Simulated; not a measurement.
# Band gap of Si2MoN4 (MoSi2N4-type monolayer) from density functionals to GW, part 2 of 2

Wanted: a ladder of band gaps for Si2MoN4 (MoSi2N4-type monolayer), from density functionals to G0W0.

Density functionals, hybrids and G0W0, plane waves, PAW. Known limits of the many-body steps: finite bands, screening cutoff and k mesh; no spin-orbit coupling in G0W0; screening cutoff under 40 eV in some runs; crude mesh.

So far. Step 5 (HSE06 on the 9×9×1 mesh): Over mesh and listed points the gap is 2.286 eV, from k = Γ to k = (0.333, 0.333, 0.000). The least direct gap found is 2.583 eV, at k = (0.333, 0.333, 0.000). HSE06 against PBEsol: 2.286 − 1.728 = +0.558 eV, with the same mesh, files and cutoff, and both edges at the same k points. Step 6 (PBE0 on the 9×9×1 mesh): Over mesh and listed points the gap is 2.960 eV, from k = Γ to k = (0.333, 0.333, 0.000). The least direct gap found is 3.234 eV, at k = (0.333, 0.333, 0.000).

In doubt: masses and optical values from hybrid runs of this build are listed as unsure (step 8), which bears on the screening that GW takes from such a start.

### Step 7. G0W0@PBEsol, 9×9×1 mesh, 702 empty bands, screening to 110 eV

G0W0 replaces the xc potential by a self-energy built once from the orbitals of the start. Levels are corrected in the window of bands that the input names, at points of the mesh.

This step: G0W0 on PBEsol, plane waves, PAW.

Input file input.yaml:

```yaml
crystal:
  lattice:
    - [2.8898995582, 0.0, 0.0]
    - [-1.4449497791, 2.5027264318, 0.0]
    - [0.0, 0.0, 37.1]
  atoms:
    - { symbol: Mo, position: [0.0, 0.0, 0.5] }
    - { symbol: "N", position: [0.3333333333, 0.6666666667, 0.5332982287] }
    - { symbol: "N", position: [0.3333333333, 0.6666666667, 0.4667017713] }
    - { symbol: Si, position: [0.3333333333, 0.6666666667, 0.5802011075] }
    - { symbol: Si, position: [0.3333333333, 0.6666666667, 0.4197988925] }
    - { symbol: "N", position: [0.6666666667, 0.3333333333, 0.5939103712] }
    - { symbol: "N", position: [0.6666666667, 0.3333333333, 0.4060896288] }
  periodic: [true, true, false]
kpoints:
  mp_grid: { grid: [9, 9, 1] }
hamiltonian:
  xc: pbesol
scf:
  occupations: { method: fixed }
  convergence: { dr2_threshold: 1.0e-10 }
gw:
  n_empty_bands: 702
  ecut_chi: 110.0
  qp_bands: [v2, c2]
  qp_kpoints: band_edges
  screening: { model: contour_deformation }
```

Run with:

```bash
$ dft run input.yaml --threads 3 --pin off --max-ram 92160MiB --backend cuda --events-out ev --progress --plain --runs-dir out --devices 1 --max-vram 13GiB
```

Numbers of over 12 decimals in the logs are rounded to 6 here.

The program printed:

```text
GPUs: using 1 of 1 available (devices: 1).
[...]
GPU FFT provider: cuFFT
GPU libraries: cuBLAS 13.8.2, cuFFT 12.4.0, cuSOLVER 12.3.4
Crystal: 7 atoms, lattice volume = 268.330 Å³
Basis set: ecut = 420 eV, 5259 PW (Γ)
Bands: 28, of which v1, the nominal top of the filled ones, is band 21 counted from 1 (20 counted from 0)
Symmetry: 12 space group operations
[...]
k-points: 12 of 81 (time reversal used)
[...]
1    23     -2.6021   -15.2737    -4.1829   -20.3219  0.7468    -1.7205    -1.7368  root
[...]
11    20     -7.6672   -20.9708     3.0152   -17.2084  0.7530    -8.4265    -8.4144  root
    11    21     -5.7561   -20.7890     0.7318   -20.0124  0.7569    -5.8009    -5.8009  root
    11    22     -3.6563   -17.2374    -3.4619   -21.5390  0.7507    -2.8047    -2.8166  root
    11    23     -1.2558   -15.9516    -5.3571   -22.2124  0.7244    -0.3240    -0.3521  root
[key lines of the parts left out:]
SCF converged after 12 iterations
Free energy (F): -7661.895917 eV
Fermi energy:    -5.384465 eV
```

It took 2.6 min on 1 × NVIDIA H100 80GB HBM3 (shared by 6 runs) with 3 threads of AMD EPYC 7R13 (Zen 3), shared host; peak memory 3.1 GiB.

This step gave:

- bands summed: 723
- plane waves in the screening matrix: 765
- G0W0 gap over the corrected points: 2.654 eV
- k of the valence top: 0, 0, 0
- k of the conduction bottom: 0.3333, 0.3333, 0
- starting gap on the mesh: 1.728 eV
- Z at the valence top: 0.7551
- Z at the conduction bottom: 0.7507
- least direct G0W0 gap over the corrected points: 2.984 eV

Over 9 of 12 irreducible mesh points the G0W0 gap is 2.654 eV, from k = Γ to k = (0.333, 0.333, 0.000). The PBEsol gap of this run on the mesh is 1.728 eV. The two states that bound the G0W0 gap lie that far apart at the start, so the correction of the gap is 2.654 − 1.728 = +0.926 eV.

### Step 8. G0W0@HSE06, 9×9×1 mesh, 326 empty bands, screening to 66 eV

This step: G0W0 on HSE06, plane waves, PAW.

Edit input.yaml of step 7 so:

```diff
@@ -17,9 +17,8 @@
 hamiltonian:
-  xc: pbesol
+  xc: hse06
 scf:
   occupations: { method: fixed }
-  convergence: { dr2_threshold: 1.0e-10 }
 gw:
-  n_empty_bands: 702
-  ecut_chi: 110.0
+  n_empty_bands: 326
+  ecut_chi: 66.0
   qp_bands: [v2, c2]
```

The program printed:

```text
GPUs: using 1 of 1 available (devices: 1).
[...]
GPU FFT provider: cuFFT
GPU libraries: cuBLAS 13.8.2, cuFFT 12.4.0, cuSOLVER 12.3.4
Crystal: 7 atoms, lattice volume = 268.330 Å³
Basis set: ecut = 420 eV, 5259 PW (Γ)
Bands: 28, of which v1, the nominal top of the filled ones, is band 21 counted from 1 (20 counted from 0)
Symmetry: 12 space group operations
[...]
k-points: 12 of 81 (time reversal used)
[...]
1    22     -2.3496   -14.3169    -3.6652   -18.8112  0.7860    -1.5100    -1.5205  root
     1    23     -2.2211   -15.1034    -3.7381   -19.7042  0.7780    -1.3463    -1.3584  root
[...]
11    20     -8.5724   -21.1018     3.0418   -18.1044  0.7880    -8.5281    -8.5281  root
    11    21     -6.1970   -20.5701     0.8410   -20.1081  0.7882    -5.8192    -5.8179  root
    11    22     -3.6141   -17.2882    -2.9286   -21.1492  0.7832    -2.6712    -2.6818  root
    11    23     -0.7213   -15.8316    -4.8305   -21.3854  0.7567     0.0155     0.0019  root
[key lines of the parts left out:]
Free energy (F): -7772.896467 eV
Fermi energy:    -5.900450 eV
```

Wall time 1.9 min (1 × NVIDIA H100 80GB HBM3 (shared by 6 runs) with 3 threads); peak memory 2.5 GiB; 2.7 min of CPU time.

Numbers from this step:

| Item | Value |
| --- | --- |
| bands summed | 347 |
| plane waves in the screening matrix | 283 |
| G0W0 gap over the corrected points | 2.834 eV |
| k of the valence top | 0, 0, 0 |
| k of the conduction bottom | 0.3333, 0.3333, 0 |
| starting gap on the mesh | 2.286 eV |
| Z at the valence top | 0.7855 |
| Z at the conduction bottom | 0.7832 |
| least direct G0W0 gap over the corrected points | 3.136 eV |

Over 8 of 12 irreducible mesh points the G0W0 gap is 2.834 eV, from k = Γ to k = (0.333, 0.333, 0.000). The HSE06 gap of this run on the mesh is 2.286 eV. The two states that bound the G0W0 gap lie that far apart at the start, so the correction of the gap is 2.834 − 2.286 = +0.548 eV. G0W0@HSE06 against G0W0@PBEsol with 347 bands (a further run, in the table below): 2.834 − 2.634 = +0.200 eV, with the same mesh, files and cutoffs, and both edges at the same k points.

### Step 9. All levels together

Each gap is the least one over the points named; times are wall times on shared hosts, not benchmarks. A G0W0 time includes the run's own self-consistent start. Runs with listed points see these and the mesh alone, so an edge that moves elsewhere is missed. Rows marked * are further runs, not shown as steps, whose inputs differ from the G0W0 step on the same start in the columns given; solver thresholds can differ too.

```csv
level,mesh,"files, cutoff","bands summed, screening",points,gap (eV),valence top,conduction bottom,least direct gap (eV),time
PBEsol,9×9×1,"soft_2 PAW, 420 eV",-,mesh and path,1.728,Γ,"(0.333, 0.333, 0.000)",2.100,11 s
PBEsol+SOC,9×9×1,"soft_2 PAW, 420 eV",-,mesh and path,1.726,Γ,"(0.333, 0.333, 0.000)",2.032,9.7 s
r2SCAN,9×9×1,"soft_2 PAW, 500 eV",-,mesh and listed points,1.818,Γ,"(0.333, 0.333, 0.000)",2.228,7.3 s
HSE06,9×9×1,"soft_2 PAW, 420 eV",-,mesh and listed points,2.286,Γ,"(0.333, 0.333, 0.000)",2.583,35 s
PBE0,9×9×1,"soft_2 PAW, 420 eV",-,mesh and listed points,2.960,Γ,"(0.333, 0.333, 0.000)",3.234,35 s
G0W0@PBEsol*,9×9×1,"soft_2 PAW, 420 eV","136, 33 eV",9 of 12 irreducible mesh points,2.698,Γ,"(0.333, 0.333, 0.000)",2.972,20 s
G0W0@PBEsol*,9×9×1,"soft_2 PAW, 420 eV","347, 66 eV",9 of 12 irreducible mesh points,2.634,Γ,"(0.333, 0.333, 0.000)",2.946,46 s
G0W0@PBEsol,9×9×1,"soft_2 PAW, 420 eV","723, 110 eV",9 of 12 irreducible mesh points,2.654,Γ,"(0.333, 0.333, 0.000)",2.984,2.6 min
G0W0@PBEsol*,9×9×1,"soft_2 PAW, 420 eV","1312, 165 eV",9 of 12 irreducible mesh points,2.673,Γ,"(0.333, 0.333, 0.000)",3.009,6.1 min
G0W0@PBEsol*,12×12×1,"soft_2 PAW, 420 eV","347, 66 eV",12 of 19 irreducible mesh points,2.635,Γ,"(0.333, 0.333, 0.000)",2.943,2.2 min
G0W0@PBEsol*,3×3×1,"soft_2 PAW, 420 eV","347, 66 eV",all 3 irreducible mesh points,2.324,Γ,"(0.333, 0.333, 0.000)",2.670,9 s
G0W0@HSE06,9×9×1,"soft_2 PAW, 420 eV","347, 66 eV",8 of 12 irreducible mesh points,2.834,Γ,"(0.333, 0.333, 0.000)",3.136,1.9 min
```

### Step 10. Results

```yaml
pbesol_over_mesh_and_path: 1.728 eV
pbesol_soc_over_mesh_and_path: 1.726 eV
r2scan_over_mesh_and_listed_points: 1.818 eV
hse06_over_mesh_and_listed_points: 2.286 eV
pbe0_over_mesh_and_listed_points: 2.960 eV
g0w0_pbesol_723_bands_9x9x1_over_9_of_12_irreducible_mesh_points: 2.654 eV
g0w0_hse06_over_8_of_12_irreducible_mesh_points: 2.834 eV
known_limits: finite bands, screening cutoff and k mesh; no spin-orbit coupling in G0W0; screening cutoff under 40 eV in some runs; crude mesh
```

**Reading.** The rows run from 1.726 eV (PBEsol+SOC) to 2.960 eV (PBE0). They differ in mesh, plane-wave cutoff, bands and screening cutoff of G0W0 and the points over which the gap was sought as well as in level, so only pairs that share these are like for like. PBEsol+SOC against PBEsol: 1.726 − 1.728 = −0.002 eV, with the same mesh, set of files (read in its fully relativistic form for the spin-orbit run) and cutoff, and both edges at the same k points. HSE06 against PBEsol: 2.286 − 1.728 = +0.558 eV, with the same mesh, files and cutoff, and both edges at the same k points. PBE0 against HSE06: 2.960 − 2.286 = +0.674 eV, with the same mesh, files and cutoff, and both edges at the same k points. G0W0@HSE06 against G0W0@PBEsol with 347 bands: 2.834 − 2.634 = +0.200 eV, with the same mesh, files and cutoffs, and both edges at the same k points. G0W0@PBEsol (723 bands, 9×9×1) moves the gap of its own start on the mesh by 2.654 − 1.728 = +0.926 eV, between the same two levels. Both edges that PBEsol shows over mesh and path lie at k points where levels were corrected. Levels at other points were not corrected, so a lower G0W0 gap elsewhere in the zone is not ruled out. G0W0@HSE06 moves the gap of its own start on the mesh by 2.834 − 2.286 = +0.548 eV, between the same two levels. Both edges that HSE06 shows over mesh and listed points lie at k points where levels were corrected. Levels at other points were not corrected, so a lower G0W0 gap elsewhere in the zone is not ruled out. What spin-orbit coupling does to the G0W0 levels was not computed, so no sum with the G0W0 gap is formed. For G0W0@PBEsol: from 136 bands and 33 eV to 1312 bands and 165 eV the gap moves by 2.673 − 2.698 = −0.025 eV (rung by rung 2.698, 2.634, 2.654, 2.673 eV); bands and screening cutoff rise together, so their parts are not told apart. A line in one over the bands through the two highest rungs gives 2.673 + (2.673 − 2.654) × 723 / (1312 − 723) = 2.696 eV, and through the pair below 2.654 + (2.654 − 2.634) × 347 / (723 − 347) = 2.672 eV. The two agree within 0.03 eV and the same two states bound the gap in each rung, so 2.696 eV is taken as an estimate of the limit on this mesh. The other G0W0 rows are shown at one basis each (347 bands), so their distance from the limit is not known here. With the 12×12×1 mesh in place of the 9×9×1 mesh and all else as in the G0W0@PBEsol row with 347 bands, the gap differs by 2.635 − 2.634 = +0.001 eV, and that of the start by 1.728 − 1.728 = +0.000 eV. With the 3×3×1 mesh in place of the 9×9×1 mesh and all else as in the G0W0@PBEsol row with 347 bands, the gap differs by 2.324 − 2.634 = −0.310 eV, and that of the start by 1.721 − 1.728 = −0.007 eV. For the further run with 347 bands on the 12×12×1 mesh, the program warns: eigensolver not converged. The G0W0 runs are scalar-relativistic. G0W0 is shown with one set of atomic data (soft_2 PAW), so the error from the files is not known here. A screening cutoff under 40 eV is crude: G0W0@PBEsol with 136 bands at 33 eV. The 3×3×1 mesh is crude for this cell: the images of its supercell lie only 9 Å apart.

[Paths, hosts, dates, memory and timing lines, banners, echoed tables and standing remarks are left out of the program output.]

[Logs are printed without paths, hosts, clocks, repeated set-up lines and the standing remarks that a program may print on its own settings, such as how far it seeks lower states.]

[Runs of the session that timed out or met a known fault of the program may be left out.]

[Cells called generated may have been cut or substituted from an entry of the Crystallography Open Database or the Materials Project.]

[Hosts, paths, dates, database ids (printed as entryN), source tags and the programs' standing remarks are cut or masked in the printed files.]
